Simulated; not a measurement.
# Hybrid functionals on H-capped Ge nanowire along [111] (84 atoms), part 3 of 3

Aim: see how levels and forces of H-capped Ge nanowire along [111] (84 atoms) change from semilocal to hybrid functionals, and at what cost.

Kohn-Sham DFT, PBE, PAW (set soft_2), plane waves.

The cell: 46 Ge and 38 H. The Brillouin zone is sampled at Γ only, in a cell whose periodic width is 10 Å.

So far. Step 6 (Functional PBEsol): Forces differ from the reference by 64 meV/Å r.m.s., 15 % of their size; the gap by -0.045 eV. Step 7 (Other settings): Forces differ from the reference by 26 meV/Å r.m.s., 6.0 % of their size. It took 4.5 min and 12 cycles; the reference's time can't be set against it, since the two runs asked for unlike analyses.

In doubt: a hybrid run on one k-point (step 3), which bears on gaps, levels and energies.

## (9) The reference in detail (continued)

Electrostatic potential energy in the cb plane at fractional x = 0.292, with atoms of Ge and H within 0.2 Å of it. With pseudopotentials it is smooth inside the atoms' cores, unlike the true potential.

Ten even steps from '_' (-37 eV) to '@' (3 eV), each cell a mean:
```
@@@@@@@@@@@@@@@@@@@@@@@@@@@@@@@@@@@@@@@@@@@@@@@@@@@@@@
@@@@@@@@@@@@@@@@@@@@@@@@@@@@@@@@@@@@@@@@@@@@@@@@@@@@@@
@@@@@@@@@@@@@@@@@@@@@@@@@@@@@@@@@@@@@@@@@@@@@@@@@@@@@@
@@@@@@@@@@@@@@@@@@@@@@@@@@@@@@@@@@@@@@@@@@@@@@@@@@@@@@
%%@@@@@@@@@@@@@@@@@@@@@@@@@@@@@@@@@@@@@@@@@@@@@@@@##++
##@@@@@@@@@@@@@@@@@@@@@@@@@@@@@@%%****##%%@@%%##**==--
++%%@@@@@@@@@@@@@@@@@@@@@@@@@@##::____..==##**..____..
##@@@@@@@@@@@@@@@@@@@@@@@@@@@@%%++==--==##%%%%++----++
@@@@@@@@@@@@%%++----==##%%##==----==##%%@@@@@@@@@@@@@@
@@@@@@@@@@@@**::____..++##++..____..**%%@@@@@@@@@@@@@@
##%%%%@@@@%%##******##%%@@%%##**##%%@@@@@@@@@@@@@@%%##
__..==##**::____::++%%@@@@@@@@@@@@@@@@@@@@@@@@@@##--__
::--**%%##==::::--##%%@@@@@@@@@@@@@@@@@@@@@@@@@@%%++::
%%%%@@@@@@@@@@@@@@@@@@@@@@@@@@%%##++++**%%%%%%**++==**
++%%@@@@@@@@@@@@@@@@@@@@@@@@@@##::______==##++..____..
%%@@@@@@@@@@@@@@@@@@@@@@@@@@@@%%**++==++##%%%%**++++**
@@@@@@@@@@@@##==::::--**%%##==::::--##%%@@@@@@@@@@@@@@
@@@@@@@@@@@@##--____..++%%**::____::**%%@@@@@@@@@@@@@@
@@@@@@@@@@@@%%----##%%@@@@@@%%####%%@@@@@@@@@@@@@@@@@@
@@@@@@@@@@@@@@%%%%@@@@@@@@@@@@@@@@@@@@@@@@@@@@@@@@@@@@
@@@@@@@@@@@@@@@@@@@@@@@@@@@@@@@@@@@@@@@@@@@@@@@@@@@@@@
@@@@@@@@@@@@@@@@@@@@@@@@@@@@@@@@@@@@@@@@@@@@@@@@@@@@@@
@@@@@@@@@@@@@@@@@@@@@@@@@@@@@@@@@@@@@@@@@@@@@@@@@@@@@@
@@@@@@@@@@@@@@@@@@@@@@@@@@@@@@@@@@@@@@@@@@@@@@@@@@@@@@
```
Columns run along c (9.8 Å; values clipped at the 3rd and 97th percentile), rows up along b (21.1 Å). Atoms in or near the plane, at fractional coordinates: Ge at (0.33, 0.28), Ge at (0.58, 0.28), Ge at (0.67, 0.39), Ge at (0.92, 0.39), Ge at (0.00, 0.50), Ge at (0.25, 0.50), Ge at (0.33, 0.61), Ge at (0.58, 0.61), Ge at (0.67, 0.72), Ge at (0.92, 0.72), H at (0.28, 0.21), H at (0.97, 0.79).

Valence density in the cb plane at fractional x = 0.292, with atoms of Ge and H within 0.2 Å of it. It is the smooth field of the valence electrons, not physical close to the nuclei.

Values in e/Å³, 13 rows by 16 columns, each cell a mean:
```
 0  0  0  0  0  0  0  0  0  0  0  0  0  0  0  0
 0  0  0  0  0  0  0  0  0  0  0  0  0  0  0  0
 0  0  0  0  0  0  0  0  0  0  0  0  0  0  0  1
 0  0  0  0  0  0  0  0  0  1 10  5  0  1 10  6
 0  0  0  0  1  6  1  0  1  6  1  0  0  0  0  0
 0  0  0  0  1  7  1  0  1  7  1  0  0  0  0  0
11  1  0  5 10  1  0  0  0  0  0  0  0  0  0  5
 0  0  0  0  0  0  0  0  0  1  8  4  0  1  9  4
 0  0  0  0  0  1  0  0  0  1  2  1  0  0  2  1
 0  0  0  0  2 12  2  0  2 12  2  0  0  0  0  0
 0  0  0  0  0  0  0  0  0  0  0  0  0  0  0  0
 0  0  0  0  0  0  0  0  0  0  0  0  0  0  0  0
 0  0  0  0  0  0  0  0  0  0  0  0  0  0  0  0
```
Columns run along c (9.8 Å), rows up along b (21.1 Å). Atoms in or near the plane, at fractional coordinates: Ge at (0.33, 0.28), Ge at (0.58, 0.28), Ge at (0.67, 0.39), Ge at (0.92, 0.39), Ge at (0.00, 0.50), Ge at (0.25, 0.50), Ge at (0.33, 0.61), Ge at (0.58, 0.61), Ge at (0.67, 0.72), Ge at (0.92, 0.72), H at (0.28, 0.21), H at (0.97, 0.79).

Mean Löwdin charges: Ge +0.07, H -0.03 e (they miss 0.34 % of the electrons, so they add up to more than the cell's charge). Charges this small depend on the projection, at times even in sign. The charge on Ge changes by -0.075 e for each Ge neighbour that takes the place of another kind, on average. The largest share in the top eV of filled states is Ge p (88 % of the projected weight), and in the lowest eV of empty states Ge p (58 % of the projected weight).

## (10) Structure statistics

These statistics describe the geometry on which the runs were made.

Normalised to the volume that the atoms fill. g(r), total and by pair (bins of 0.2 Å):

```csv
r (Å),total,Ge-Ge,Ge-H,H-H
1.40,1.17,0.00,1.82,1.32
1.60,2.40,0.00,4.67,0.41
1.80,0.00,0.00,0.00,0.00
2.00,0.00,0.00,0.00,0.00
2.20,0.00,0.00,0.00,0.00
2.40,2.54,7.85,0.00,0.94
2.60,0.15,0.10,0.00,0.60
2.80,0.07,0.00,0.15,0.00
3.00,0.11,0.00,0.23,0.00
3.20,1.56,0.00,2.29,2.08
3.40,0.57,0.00,1.15,0.00
3.60,0.01,0.00,0.00,0.07
3.80,0.46,0.00,0.00,2.24
4.00,3.00,7.18,0.77,2.28
4.20,1.26,0.00,2.54,0.00
4.40,0.52,0.00,0.70,0.86
4.60,0.92,2.64,0.00,0.64
4.80,0.68,2.13,0.02,0.17
5.00,0.15,0.00,0.31,0.00
5.20,0.57,0.00,1.15,0.00
5.40,0.55,0.00,0.97,0.32
5.60,0.59,1.37,0.00,0.88
5.80,0.06,0.06,0.00,0.20
6.00,0.39,0.00,0.79,0.00
6.20,0.81,2.29,0.20,0.15
6.40,0.38,0.00,0.50,0.67
6.60,0.86,0.00,1.60,0.34
6.80,0.28,0.33,0.09,0.68
```

Bonds by pair of elements; cutoffs follow the first minimum of g(r), held within bounds set by covalent radii, and pairs that aren't listed don't count as bonded:

```csv
pair A-B,cutoff (Å),bonds,mean length (Å),spread (Å),shortest (Å),B about A,A about B
Ge-Ge,2.88,73,2.45,0.024,2.40,3.17,3.17
Ge-H,1.89,38,1.52,0.032,1.45,0.826,1
```

How many atoms have how many bonded neighbours:

```csv
element,mean,1,4
Ge,4,0,46
H,1,38,0
```

First main peaks of g(r), for some of the pairs, lie near 2.45 Å (Ge-Ge) and 1.52 Å (Ge-H). Counting bonds as in the table, all Ge atoms have 4 and all H atoms have 1 bonded neighbour.

The surroundings of Ge39, which bears the longest force, nearest first, numbered as they follow in the input and with coordinates relative to it.

```csv
atom,x,y,z,distance (Å),bonds,Löwdin charge (e),Fx,Fy,Fz (eV/Å)
Ge39,0.00,0.00,0.00,0.00,4,0.08,-1.49,-1.20,1.00
H75,1.20,0.65,-0.49,1.45,1,-0.02,1.52,0.88,-0.62
Ge22,-2.03,1.14,-0.78,2.46,4,0.02,0.04,-0.21,0.04
Ge38,0.00,-2.34,-0.79,2.46,4,0.16,-0.64,0.31,-0.12
Ge40,-0.03,-0.02,2.50,2.50,4,0.09,-0.18,0.61,-0.73
H74,1.22,-3.04,-0.28,3.29,1,-0.03,0.63,-0.38,0.29
H76,1.20,-0.73,3.02,3.33,1,-0.03,0.54,-0.33,0.22
H73,-1.31,-3.05,-0.26,3.33,1,-0.04,0.87,0.18,-0.15
Ge21,-2.00,1.15,-3.23,3.97,4,0.01,-0.36,-0.26,-0.06
Ge35,-2.02,3.42,0.05,3.98,4,0.02,-0.24,0.15,0.09
```

The column of bonds counts only the pairs Ge-Ge within 2.88 Å, Ge-H within 1.89 Å; other neighbours, such as metal atoms beside each other in a compound, aren't counted, and periodic images can show an atom twice.

## (11) What came out

```
free energy per atom                             : -2359.0720 eV/atom
r.m.s. force component                           : 0.4334 eV/Å
gap (highest filled to lowest empty level) : 2.033 eV
wall time of the 6 DFT runs                      : 24 min
```

What this shows: In order of size, the gap is 1.91 eV (LDA), 1.99 eV (PBEsol), 2.03 eV (PBE), 2.35 eV (r2SCAN) and 2.74 eV (HSE06). Among the changes of functional, dispersion, potentials or spin set against this reference that can be judged, functional LDA moves the forces most, by 105 meV/Å r.m.s. (24 %). Left aside here: functional HSE06 (83 meV/Å) and hamiltonian.dispersion = "d3bjatm" and hamiltonian.pseudopotentials.kind = "nc" (26 meV/Å). The gap changes by +0.71 eV with HSE06.

Between filled and empty levels lie 2.03 eV at Γ alone; the mesh holds the band edges only if they fold onto it, so the gap at this level can be narrower or closed, and states at the surface or the caps may set it. Counting bonds as in the table, all Ge atoms have 4 and all H atoms have 1 bonded neighbour.

**Limits.** The geometry was built by rule and isn't relaxed at this level: its force components are 0.43 eV/Å r.m.s.

Wall times in the study that this comes from, which may hold more runs than are used here (SCF and DOS, Ge23H19, 84 atoms, k-mesh 1×1×1), all on 4 threads of Arm Neoverse V2, shared host:

| level | cutoff | wall time |
| --- | --- | --- |
| PBE | 420 eV | 60 s |
| HSE06 | 420 eV | 15 min |
| r2SCAN | 500 eV | 2.1 min |
| LDA | 420 eV | 51 s |
| PBEsol | 420 eV | 51 s |
| PBE+D3(BJ) | 1061.2 eV | 4.5 min |

[Logs are printed without paths, hosts, clocks, repeated set-up lines and the standing remarks that a program may print on its own settings, such as how far it seeks lower states.]

[Hosts, paths, dates, database ids (printed as entryN), source tags and the programs' standing remarks are cut or masked in the printed files.]
